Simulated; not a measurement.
# Cd chain started as a dimerised line: period, moment and channels by functional, part 3 of 4

Aim: how far do the period, the moment and the conductance of the Cd chain started as a dimerised line depend on the functional, the datasets and spin-orbit coupling, and at what cost?

DFT PBE, plane waves, PAW; relaxation of a chain's period (the session's first sound run).

So far, conductance of the lead as this run defines it (G₀): step 3 (the wire at its relaxed period, level PBE, cutoff 420 eV) 9.4e-9; step 5 (PBEsol, another cell, k-mesh 1×1×15) 0.00756.

## Step 7: The wire at its relaxed period, level r2SCAN, cutoff 500 eV

This step: DFT r2SCAN, plane waves, PAW; channels and complex bands of a perfect chain.

The channels are counted again under r2SCAN, at the period that it gave. Its window is narrower, to save time.

input.yaml reads:

```yaml
crystal:
  lattice:
    - [7.5, 0.0, 0.0]
    - [0.0, 7.5, 0.0]
    - [0.0, 0.0, 5.7049684053]
  atoms:
    - { symbol: Cd, position: [0.5, 0.5, 0.974974124] }
    - { symbol: Cd, position: [0.5, 0.5, 0.475025876] }
kpoints:
  mp_grid: { grid: [1, 1, 15] }
  band_path: { path: ["Γ", Z], npoints: 60 }
scf:
  occupations: { method: fermi_dirac, width: 0.05 }
hamiltonian:
  xc: r2scan
output:
  transmission:
    e_range: [-0.7, 0.7]
    de: 0.035
    kmesh: [1, 1]
    reduced_basis: true
    leads: [[0, 0]]
  dos: { projected: true, e_range: [-6, 4] }
```

Started as:

```
dft run input.yaml --threads 4 --pin off --max-ram 8192MiB --backend cpu --events-out ev --progress --plain --runs-dir out
```

Numbers of over 12 decimals in the logs are rounded to 6 here.

The log of the run:

```text
[...]
Crystal: 2 atoms, lattice volume = 320.904 Å³
Basis set: ecut = 500 eV, 8157 PW (Γ), exchange–correlation on 240×240×180 points (64 copies of the dense FFT grid, shifted against one another)
Bands: 24, of which v1, the nominal top of the filled ones, is band 20 counted from 1 (19 counted from 0)
Symmetry: 16 space group operations
[...]
k-points: 8 of 15
[...]
k-point 7: bands = [... 16 lower, -9.7258, -9.7258, -4.1510, -3.8162, 1.5734, 1.5734, 1.9396, 1.9396]
--- Transmission ---
  basis      : 593 plane waves across, 8 finite elements along
  points     : 1, standing for a mesh of 1 x 1
[...]
crystal 0  : Cd2, at the sites [0, 0], period 5.7050 Å: whole cells are its period
[...]
filled         : 0.0 meV over the level at which it is neutral
    channels       : 0.000000e0 a spin
[...]
slowest decay  : 0.0312 /Å at (0.0000, 0.0000)
[key lines of the parts left out:]
SCF converged after 6 iterations
Free energy (F): -16534.577513 eV
Fermi energy:    0.019514 eV
```

The job ended after 53 s (4 threads of Arm Neoverse V2, shared host; peak memory 1.3 GiB; 3.3 min of CPU time).

Open channels of the lead, one spin against energy, zero at the Fermi level:

| energy (eV) | open channels of the lead, one spin |
| --- | --- |
| -0.700 | 1 |
| -0.665 | 1 |
| -0.630 | 1 |
| -0.595 | 1 |
| -0.560 | 1 |
| -0.525 | 1 |
| -0.490 | 1 |
| -0.420 | 1 |
| -0.385 | 1 |
| -0.350 | 1 |
| -0.315 | 1 |
| -0.280 | 1 |
| -0.245 | 1 |
| -0.210 | 1 |
| -0.175 | 0 |
| -0.140 | 0 |
| -0.105 | 0 |
| -0.070 | 0 |
| -0.035 | 0 |
| 0.000 | 0 |
| 0.035 | 0 |
| 0.070 | 0 |
| 0.105 | 0 |
| 0.140 | 0 |
| 0.175 | 0 |
| 0.210 | 0 |
| 0.245 | 0 |
| 0.280 | 2 |
| 0.315 | 2 |
| 0.350 | 2 |
| 0.385 | 2 |
| 0.420 | 2 |
| 0.490 | 2 |
| 0.525 | 3 |
| 0.560 | 3 |
| 0.595 | 3 |
| 0.630 | 3 |
| 0.665 | 3 |
| 0.700 | 3 |

At the computed energy nearest the Fermi level there are 0 channels a spin, and the thermal average gives 3.6e-4 G₀; the gap is 0.48 eV.

## Step 8: The relaxed wire

This step: DFT LDA, plane waves, PAW; relaxation of a chain's period.

The relaxation is repeated under another functional. LDA has no gradient terms and tends to overbind, so it marks the short end of the likely bond lengths.

input.yaml reads:

```yaml
crystal:
  lattice:
    - [7.5, 0.0, 0.0]
    - [0.0, 7.5, 0.0]
    - [0.0, 0.0, 5.472]
  atoms:
    - { symbol: Cd, position: [0.5, 0.5, 0.0], spin: 0.5 }
    - { symbol: Cd, position: [0.5, 0.5, 0.45], spin: 0.5 }
magnetization:
  spin_polarized: true
kpoints:
  mp_grid: { grid: [1, 1, 15] }
scf:
  occupations: { method: fermi_dirac, width: 0.05 }
hamiltonian:
  xc: lda
relax:
  cell: { fix: [a, b, alpha, beta, gamma] }
  max_steps: 60
```

The log of the run:

```text
[...]
Crystal: 2 atoms, lattice volume = 307.800 Å³
Basis set: ecut = 420 eV, 6059 PW (Γ)
Bands: 25, of which v1, the nominal top of the filled ones, is band 20 counted from 1 (19 counted from 0)
Symmetry: 16 space group operations
[...]
k-points: 8 of 15
[...]
Starting moments: Σ|m| = 1 μB on 2 of 2 sites
[...]
0.000000      -0.128439       0.000000
        0.000000       0.000000       0.008685
  P = ⅓ Tr σ = -0.0827 GPa (-0.827 kbar)
--- Relaxed structure (5 steps of the walk, 5 accepted, 1 SCFs on fresh bases) ---
[...]
cell:  # Å, volume = 312.1970 Å³
    - [7.5, 0.0, 0.0]
    - [0.0, 7.5, 0.0]
    - [0.0, 0.0, 5.550168]
  atoms:
    - { symbol: Cd, position: [0.5, 0.5, -0.024997] }
    - { symbol: Cd, position: [0.5, 0.5, 0.474997] }
[key lines of the parts left out:]
SCF converged after 5 iterations
Magnetization: -0.0000 μB (20.0000 up, 20.0000 down)
Free energy (F): -16233.451957 eV
Fermi energy:    -0.230432 eV
```

It took 8.9 s on 4 threads; peak memory 0.53 GiB; 33 s of CPU time.

The steps of the relaxation:

| step | energy less that of the first step (eV) | largest force component (eV/Å) | pressure (GPa) | volume (Å³) |
| --- | --- | --- | --- | --- |
| 1 | 0.0000 | 2.5951 | 0.49 | 307.80 |
| 2 | -0.2111 | 1.3261 | 0.45 | 299.38 |
| 3 | -0.3306 | 0.2353 | -0.07 | 311.83 |
| 4 | -0.3339 | 0.0873 | -0.07 | 311.63 |
| 5 | -0.3345 | 0.0002 | -0.08 | 312.20 |
| 6* | -0.3346 | 0.0003 | -0.08 | 312.20 |

Relaxation steps marked * repeat the geometry before them on a plane-wave basis chosen anew for their cell, so energy and pressure can jump there.

Forces are held to the 16 operations that the run works with; a distortion that breaks them can't arise in this run.

| cell as run | before | after | change |
| --- | --- | --- | --- |
| c (Å) | 5.472 | 5.550 | +1.4 % |

The atoms that moved most (Å, along periodic axes as changes of fractional coordinates times the final cell, across vacuum about the mean position):

| atom | dx | dy | dz | length |
| --- | --- | --- | --- | --- |
| Cd1 | 0.000 | 0.000 | -0.139 | 0.139 |
| Cd2 | 0.000 | 0.000 | 0.139 | 0.139 |

The relaxed structure:

```xyz
2
Lattice="7.5000 0.0000 0.0000 0.0000 7.5000 0.0000 0.0000 0.0000 5.5502" Properties=species:S:1:pos:R:3
Cd    3.7500    3.7500   -0.1387
Cd    3.7500    3.7500    2.6363
```

The cell's length comes to 5.550 Å, -14.8 % against the first run, with no moment. The two atoms stand evenly on a line, so the true period is half of it.

## Step 9: The wire at its relaxed period, level LDA, cutoff 420 eV

This step: DFT LDA, plane waves, PAW; channels and complex bands of a perfect chain.

The channels are counted again under LDA, at the period that it gave.

input.yaml reads:

```yaml
crystal:
  lattice:
    - [7.5, 0.0, 0.0]
    - [0.0, 7.5, 0.0]
    - [0.0, 0.0, 5.5501680612]
  atoms:
    - { symbol: Cd, position: [0.5, 0.5, 0.975003299] }
    - { symbol: Cd, position: [0.5, 0.5, 0.474996701] }
kpoints:
  mp_grid: { grid: [1, 1, 15] }
  band_path: { path: ["Γ", Z], npoints: 60 }
scf:
  occupations: { method: fermi_dirac, width: 0.05 }
hamiltonian:
  xc: lda
output:
  transmission:
    e_range: [-2, 2]
    de: 0.035
    kmesh: [1, 1]
    reduced_basis: true
    leads: [[0, 0]]
  dos: { projected: true, e_range: [-6, 4] }
```

The log of the run:

```text
Warning: the atoms were moved onto the symmetric positions of the space group found under crystal.symmetry.tolerance 1.0e-5 (fractional; no operation is sought that the atoms, as they stand in a round, miss by more than twice it, and no atom is moved by as much as it), and the run uses the moved positions. Before a round's move an operation carried an atom to 3.66e-5 Å from where it should land, the largest such dist [...]
[...]
k-point 7: bands = [... 16 lower, -9.4908, -9.4908, -4.3530, -4.0188, 1.1986, 1.1986, 1.5655, 1.5655]
--- Transmission ---
  basis      : 497 plane waves across, 7 finite elements along
  points     : 1, standing for a mesh of 1 x 1
[...]
crystal 0  : Cd2, at the sites [0, 0], period 5.5502 Å: whole cells are its period
[...]
filled         : 0.1 meV over the level at which it is neutral
    channels       : 0.000000e0 a spin
[...]
slowest decay  : 0.0165 /Å at (0.0000, 0.0000)
[key lines of the parts left out:]
SCF converged after 6 iterations
Free energy (F): -16233.451957 eV
Fermi energy:    -0.230470 eV
```

The job ended after 27 s (4 threads; peak memory 0.63 GiB).

Open channels of the lead, one spin against energy, zero at the Fermi level:

energy (eV), open channels of the lead, one spin and a bar:
```
   -2.000       1.00 ##########
   -1.790       1.00 ##########
   -1.615       1.00 ##########
   -1.405       1.00 ##########
   -1.195       1.00 ##########
   -0.985       1.00 ##########
   -0.810       1.00 ##########
   -0.600       1.00 ##########
   -0.390       1.00 ##########
   -0.215       1.00 ##########
   -0.005       0.00 
    0.205       2.00 ####################
    0.415       2.00 ####################
    0.590       3.00 ##############################
    0.800       3.00 ##############################
    1.010       3.00 ##############################
    1.185       3.00 ##############################
    1.395       3.00 ##############################
    1.605       3.00 ##############################
    1.815       3.00 ##############################
```

At the computed energy nearest the Fermi level there are 0 channels a spin, and the thermal average gives 0.112 G₀; the gap is 0.19 eV.

## Step 10: Side by side

Times are for 4 threads of Arm Neoverse V2, shared host. The series side by side:

| no. | level | conductance of the lead as this run defines it (G₀) | time | memory (GiB) |
| --- | --- | --- | --- | --- |
| 1 | PBE | 9.43e-9 | 33 s | 0.65 |
| 2 | PBEsol | 0.007556 | 26 s | 0.67 |
| 3 | r2SCAN | 3.65e-4 | 53 s | 1.3 |
| 4 | LDA | 0.1125 | 27 s | 0.63 |

## Step 11: Relaxing the period, cutoff 1387.78 eV

This step: DFT PBE, plane waves, norm-conserving; relaxation of a chain's period.

The same functional on other atomic datasets tests how far the result hangs on the treatment of the cores. Against the first PBE run of this kind, the cutoff is 1387.78 eV against 420.

input.yaml reads:

```yaml
crystal:
  lattice:
    - [7.5, 0.0, 0.0]
    - [0.0, 7.5, 0.0]
    - [0.0, 0.0, 5.472]
  atoms:
    - { symbol: Cd, position: [0.5, 0.5, 0.0], spin: 0.5 }
    - { symbol: Cd, position: [0.5, 0.5, 0.45], spin: 0.5 }
magnetization:
  spin_polarized: true
kpoints:
  mp_grid: { grid: [1, 1, 15] }
scf:
  occupations: { method: fermi_dirac, width: 0.05 }
hamiltonian:
  xc: pbe
  pseudopotentials: { kind: nc, accuracy: standard }
relax:
  cell: { fix: [a, b, alpha, beta, gamma] }
  max_steps: 60
```

The log of the run:

```text
[...]
Crystal: 2 atoms, lattice volume = 307.800 Å³
Basis set: ecut = 1387.780699 eV, 36145 PW (Γ), exchange–correlation on 192×192×144 points (8 copies of the dense FFT grid, shifted against one another)
Bands: 25, of which v1, the nominal top of the filled ones, is band 20 counted from 1 (19 counted from 0)
Symmetry: 16 space group operations
[...]
0.000000       0.000000       0.007591
  P = ⅓ Tr σ = -0.0990 GPa (-0.990 kbar)
--- Relaxed structure (13 steps of the walk, 13 accepted, 3 SCFs on fresh bases) ---
[...]
cell:  # Å, volume = 366.9787 Å³
    - [7.5, 0.0, 0.0]
    - [0.0, 7.5, 0.0]
    - [0.0, 0.0, 6.524065]
  atoms:
    - { symbol: Cd, position: [0.5, 0.5, -0.025087] }
    - { symbol: Cd, position: [0.5, 0.5, 0.475087] }
[key lines of the parts left out:]
SCF converged after 6 iterations
Magnetization: 0.0000 μB (20.0000 up, 20.0000 down)
Free energy (F): -9540.915847 eV
Fermi energy:    -0.985146 eV
```

Wall time 2.4 min (4 threads); peak memory 2.1 GiB; 9.4 min of CPU time.

The cell's length comes to 6.524 Å, +0.1 % against the first run, with no moment. The two atoms stand evenly on a line, so the true period is half of it. That is +19 % against the start, more than a small adjustment.

## Step 12: Relaxing the period

This step: DFT PBE, plane waves, PAW; relaxation of a chain's period.

No moment formed, so a run without spin should agree; this checks it and saves time.

input.yaml, the sections that differ from step 11:

```yaml
crystal:
  lattice:
    - [7.5, 0.0, 0.0]
    - [0.0, 7.5, 0.0]
    - [0.0, 0.0, 5.472]
  atoms:
    - { symbol: Cd, position: [0.5, 0.5, 0.0] }
    - { symbol: Cd, position: [0.5, 0.5, 0.45] }
hamiltonian:
  xc: pbe
# kpoints, scf, relax: as in step 11
# magnetization: removed
```

The log of the run:

```text
[...]
Crystal: 2 atoms, lattice volume = 307.800 Å³
Basis set: ecut = 420 eV, 6059 PW (Γ), exchange–correlation on 108×108×80 points (8 copies of the dense FFT grid, shifted against one another)
Bands: 24, of which v1, the nominal top of the filled ones, is band 20 counted from 1 (19 counted from 0)
Symmetry: 16 space group operations
[...]
k-points: 8 of 15
[...]
-0.152397       0.000000       0.000000
        0.000000      -0.152397       0.000000
        0.000000       0.000000       0.003273
  P = ⅓ Tr σ = -0.1005 GPa (-1.005 kbar)
--- Relaxed structure (11 steps of the walk, 11 accepted, 2 SCFs on fresh bases) ---
[...]
cell:  # Å, volume = 366.4907 Å³
    - [7.5, 0.0, 0.0]
    - [0.0, 7.5, 0.0]
    - [0.0, 0.0, 6.515390]
  atoms:
    - { symbol: Cd, position: [0.5, 0.5, -0.025020] }
    - { symbol: Cd, position: [0.5, 0.5, 0.475020] }
[key lines of the parts left out:]
SCF converged after 5 iterations
Free energy (F): -16507.662875 eV
Fermi energy:    -0.993033 eV
```

The job ended after 9 s (4 threads; peak memory 0.56 GiB; 33 s of CPU time).

The cell's length comes to 6.515 Å, -0.0 % against the first run, with spin left out. The two atoms stand evenly on a line, so the true period is half of it. That is +19 % against the start, more than a small adjustment.

## Step 13: The series together

Times are for 4 threads of Arm Neoverse V2, shared host. Results by setting:

| no. | level | cell length along the wire (Å) | time | memory (GiB) |
| --- | --- | --- | --- | --- |
| 1 | PBE | 6.515 | 22 s | 0.64 |
| 2 | PBEsol | 5.678 | 11 s | 0.59 |
| 3 | r2SCAN | 5.705 | 39 s | 1.2 |
| 4 | LDA | 5.550 | 8.9 s | 0.53 |
| 5 | PBE, NC files | 6.524 | 2.4 min | 2.1 |
| 6 | PBE, no spin | 6.515 | 9 s | 0.56 |

## Step 14: Two-component spinors

This step: DFT PBE, plane waves, fully relativistic PAW; channels of a perfect chain with spin-orbit coupling.

Spin-orbit coupling mixes the spins and splits bands that cross or touch without it, so it can open or close channels. Fully relativistic datasets take the place of the scalar ones. The window is narrow, since spinor matrices are twice as large.

input.yaml reads:

```yaml
crystal:
  lattice:
    - [7.5, 0.0, 0.0]
    - [0.0, 7.5, 0.0]
    - [0.0, 0.0, 6.5154171343]
  atoms:
    - { symbol: Cd, position: [0.5, 0.5, 0.97498068] }
    - { symbol: Cd, position: [0.5, 0.5, 0.47501932] }
kpoints:
  mp_grid: { grid: [1, 1, 13] }
  band_path: { path: ["Γ", Z], npoints: 60 }
scf:
  occupations: { method: fermi_dirac, width: 0.05 }
hamiltonian:
  xc: pbe
  pseudopotentials: { kind: paw_fr }
output:
  transmission:
    e_range: [-0.42, 0.42]
    de: 0.035
    kmesh: [1, 1]
    reduced_basis: false
    leads: [[0, 0]]
magnetization:
  noncollinear: true
  spin_orbit: true
```

The log of the run:

```text
[...]
non-collinear run that drives no moment, with spin-orbit: no starting moment large enough to seed its density (crystal.atoms[].spin), no starting occupations that ask for one, no magnetisation constraint and no magnetic field, so the semilocal B_xc is pinned to zero
Crystal: 2 atoms, lattice volume = 366.492 Å³
Basis set: ecut = 420 eV, 7133 PW (Γ)
Bands: 48, of which v1, the nominal top of the filled ones, is band 40 counted from 1 (39 counted from 0)
Symmetry: 16 space group operations + 16 with time reversal
[...]
k-points: 7 of 13
Projection manifold: j_resolved (fully-relativistic pseudo-atomic orbitals)
[...]
SCF iter   1: F=—  HF=-16513.027612 eV  |F-HF|=—  |Δ(HF+E_count)|=         —  Δρ=2.87e-3  dr2=5.23e-2  dr2_m=0.00e0 (ungated)  ethr=1.08e-4  |M|=0.00e0 ∫|m|=0.00e0 μB  |m|>n=0.0e0 m-floor=0.0e0 τ_xc=0.0e0  β_m=0.30  ⟨swp⟩=1.7  Hψ=1073  notcnv=0
[...]
spin=Noncollinear: Resta preconditioning applied to the charge; magnetization (m_x, m_y, m_z) channels mix plain (no charge-response kernel on spin).
SCF iter   2: F=—  HF=-16513.023918 eV  |F-HF|=—  |Δ(HF+E_count)|=   3.69e-3  Δρ=2.02e-3  dr2=2.65e-2  dr2_m=0.00e0 (ungated)  ethr=9.02e-5  |M|=0.00e0 ∫|m|=0.00e0 μB  |m|>n=0.0e0 m-floor=0.0e0 τ_xc=0.0e0  β_m=0.65  ⟨swp⟩=1.0  Hψ=168  notcnv=0
[...]
SCF iter   6: F=-16513.021898 eV  HF=-16513.021898 eV  |F-HF|=8.06e-9  |Δ(HF+E_count)|=   4.54e-8  Δρ=3.69e-6  dr2=5.41e-8  dr2_m=0.00e0 (ungated)  ethr=1.72e-10  |M|=0.00e0 ∫|m|=0.00e0 μB  |m|>n=0.0e0 m-floor=0.0e0 τ_xc=0.0e0  ⟨swp⟩=4.1  Hψ=603  notcnv=0
SCF 1 converged in 6 iterations: F = -16513.021898 eV  dr2 = 5.41e-8
[...]
transmission: 9 of 9 steps passed
Second SCF, for the conductance: iteration 1, dr2 6.546e-7 eV
Second SCF, for the conductance: iteration 2, dr2 3.045e-7 eV
Second SCF, for the conductance: iteration 3, dr2 2.190e-8 eV
transmission: 9 of 9 steps passed
SCF converged after 6 iterations
Magnetization: |M| = 0.0000 μB,  M = (+0.0000, +0.0000, +0.0000) μB
Absolute magnetization: 0.0000 μB (∫|m|)
  site 0: m = (+0.0000, +0.0000, +0.0000) μB, |m| = 0.0000 μB  (R = 1.34 Å)
  site 1: m = (+0.0000, +0.0000, +0.0000) μB, |m| = 0.0000 μB  (R = 1.34 Å)
Free energy (F): -16513.021898 eV
[...]
Internal energy: -16513.021889 eV  (E = F + TS)
E sigma→0 (E₀):  -16513.021894 eV
Entropy (-TS):   -0.000010 eV (-0.005 meV/atom)
Fermi energy:    -1.000826 eV
[...]
--- Band table (eV; the first three rows and the last of 7) ---
  k-point 0: bands = [... 36 lower, -4.8480, -4.8480, -1.4893, -1.4893, -0.5126, -0.5126, 0.1346, 0.1346, ... 4 higher]
  k-point 1: bands = [... 36 lower, -4.8281, -4.8281, -1.7660, -1.7660, -0.1861, -0.1861, 0.1584, 0.1584, ... 4 higher]
  k-point 2: bands = [... 36 lower, -4.7682, -4.7682, -2.2343, -2.2343, 0.2294, 0.2294, 0.3729, 0.3729, ... 4 higher]
  k-point 6: bands = [... 36 lower, -4.1053, -4.1053, -3.8256, -3.8256, 0.9594, 0.9594, 1.1108, 1.1108, ... 4 higher]
--- Transmission ---
  basis      : 497 plane waves across, 9 finite elements along
  points     : 1, standing for a mesh of 1 x 1
[...]
crystal 0  : Cd2, at the sites [0, 0], period 6.5154 Å: whole cells are its period
[...]
channels       : 0.000000e0 of both spins
    conductance    : none, crystal 0 has no channel at the energies, or these end too early or step too widely for 300 K: set another output.transmission.e_range or a lower de, or, where they end at an eighth of basis.ecutwfc, a higher one
    slowest decay  : 0.0583 /Å at (0.0000, 0.0000)
```

Run time: 22 min. Hardware: 4 threads; peak memory 4.8 GiB.

This step gave:

| Item | Value |
| --- | --- |
| slowest decay in the lead at the energy nearest the Fermi level | 0.0583 Å⁻¹ |
| channels at the energy nearest the Fermi level, both spins | 0 |
| band gap | 0.9767 eV |

The open channels of the lead, both spins stays at 0 for energy from -0.42 to 0.42 eV.

(Continued in part 4 of 4.)

[Logs are printed without paths, hosts, clocks, repeated set-up lines and the standing remarks that a program may print on its own settings, such as how far it seeks lower states.]

[Hosts, paths, dates, database ids (printed as entryN), source tags and the programs' standing remarks are cut or masked in the printed files.]
